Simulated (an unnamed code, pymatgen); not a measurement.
## B₂Rh: calculated diffraction lines

Space group P6/mmm (no. 191), a = 3.0705 Å, c = 3.1396 Å.

```
site  atom    x    y    z
  1a    Rh    0    0    0
  2d     B  2/3  1/3  1/2
```

The structure is made up (other elements in a known structure type) and was relaxed with DFT (PBEsol) in that symmetry; it need not be stable.

Predict the lines for Cr Kα (mean) X-rays, λ = 2.291 Å, 10° to 80° (all lines), with no thermal factor.

```
2θ (°)   d (Å)      I  hkl
42.797  3.1396   38.1  001
51.034  2.6591   86.0  100
68.739  2.0291  100.0  101
```

The strongest lines are 101 at 68.74°, 100 at 51.03° and 001 at 42.80°. Calculated with pymatgen: kinematic powder X-ray diffraction, neutral independent atoms without anomalous dispersion, Lorentz-polarisation factor of an unpolarised beam without monochromator.

Intensity goes as |F|² × multiplicity × Lorentz-polarisation factor, with F = Σ f exp(−B s²) × Σ exp 2πi(hx + ky + lz) over the elements, s = sin θ/λ (f in electrons):

| hkl | s (Å⁻¹) | Rh: f·T × phase sum | B: f·T × phase sum | abs F | m | LP | I |
| --- | --- | --- | --- | --- | --- | --- | --- |
| 101 | 0.246 | 33.44 × (1.00) | 2.29 × (1.00) | 35.7 | 12 | 4.3 | 100.0 |
| 100 | 0.188 | 36.50 × (1.00) | 2.83 × (-1.00) | 33.7 | 6 | 8.3 | 86.0 |
| 001 | 0.159 | 38.17 × (1.00) | 3.19 × (-2.00) | 31.8 | 2 | 12.4 | 38.1 |

For 101, |F| is 94 % of what all atoms in phase would give; for 001 it is 71 %.

Q: Which lines appear with neutrons of λ = 1.909 Å (absorption by B left out) between 10° and 90°, and how strong are they (all lines; no thermal factor)?

| 2θ (°) | d (Å) | I | hkl |
| --- | --- | --- | --- |
| 35.398 | 3.1396 | 6.6 | 001 |
| 42.072 | 2.6591 | 0.2 | 100 |
| 56.120 | 2.0291 | 100.0 | 101 |
| 74.896 | 1.5698 | 24.1 | 002 |
| 76.884 | 1.5353 | 70.1 | 110 |
| 87.589 | 1.3792 | 10.1 | 111 |
| 89.835 | 1.3518 | 0.1 | 102 |

The strongest lines are 101 at 56.12°, 110 at 76.88° and 002 at 74.90°. Calculated with pymatgen: kinematic powder neutron diffraction, constant wavelength, bound coherent scattering lengths of natural elements, Lorentz factor 1/(sin² θ cos θ), nuclear scattering alone.

Intensity goes as |F|² × multiplicity × Lorentz factor, with F = Σ b exp(−B s²) × Σ exp 2πi(hx + ky + lz) over the elements, s = sin θ/λ (b in fm):

| hkl | s (Å⁻¹) | Rh: b·T × phase sum | B: b·T × phase sum | abs F | m | L | I |
| --- | --- | --- | --- | --- | --- | --- | --- |
| 101 | 0.246 | 5.88 × (1.00) | 5.30 × (1.00) | 11.2 | 12 | 5.1 | 100.0 |
| 100 | 0.188 | 5.88 × (1.00) | 5.30 × (-1.00) | 0.6 | 6 | 8.3 | 0.2 |
| 110 | 0.326 | 5.88 × (1.00) | 5.30 × (2.00) | 16.5 | 6 | 3.3 | 70.1 |

For 101, |F| is 68 % of what all atoms in phase would give; for 100 it is 4 %.

Scattering powers: Rh Z = 45, b = 5.88 fm and B Z = 5, b = 5.3 fm.

Natural B absorbs thermal neutrons strongly, which the calculation leaves out; a real measurement needs a thin or isotope-enriched sample.

Run times and hardware (B2Rh), all on 4 threads of Intel Xeon Platinum 8488C (Sapphire Rapids), shared host:

| program | run | level | atoms | k-mesh | cutoff | wall time |
| --- | --- | --- | --- | --- | --- | --- |
| pymatgen | X-ray powder pattern | – | – | – | – | 1.5 s |
| pymatgen | neutron powder pattern | – | – | – | – | 1.7 s |
| unnamed code | cell relaxation | PBEsol | 3 | 10×10×9 | 420 eV | 3.1 s |

[Logs are printed without paths, hosts, clocks, repeated set-up lines and the standing remarks that a program may print on its own settings, such as how far it seeks lower states.]

[A formula made up here can match a known compound.]
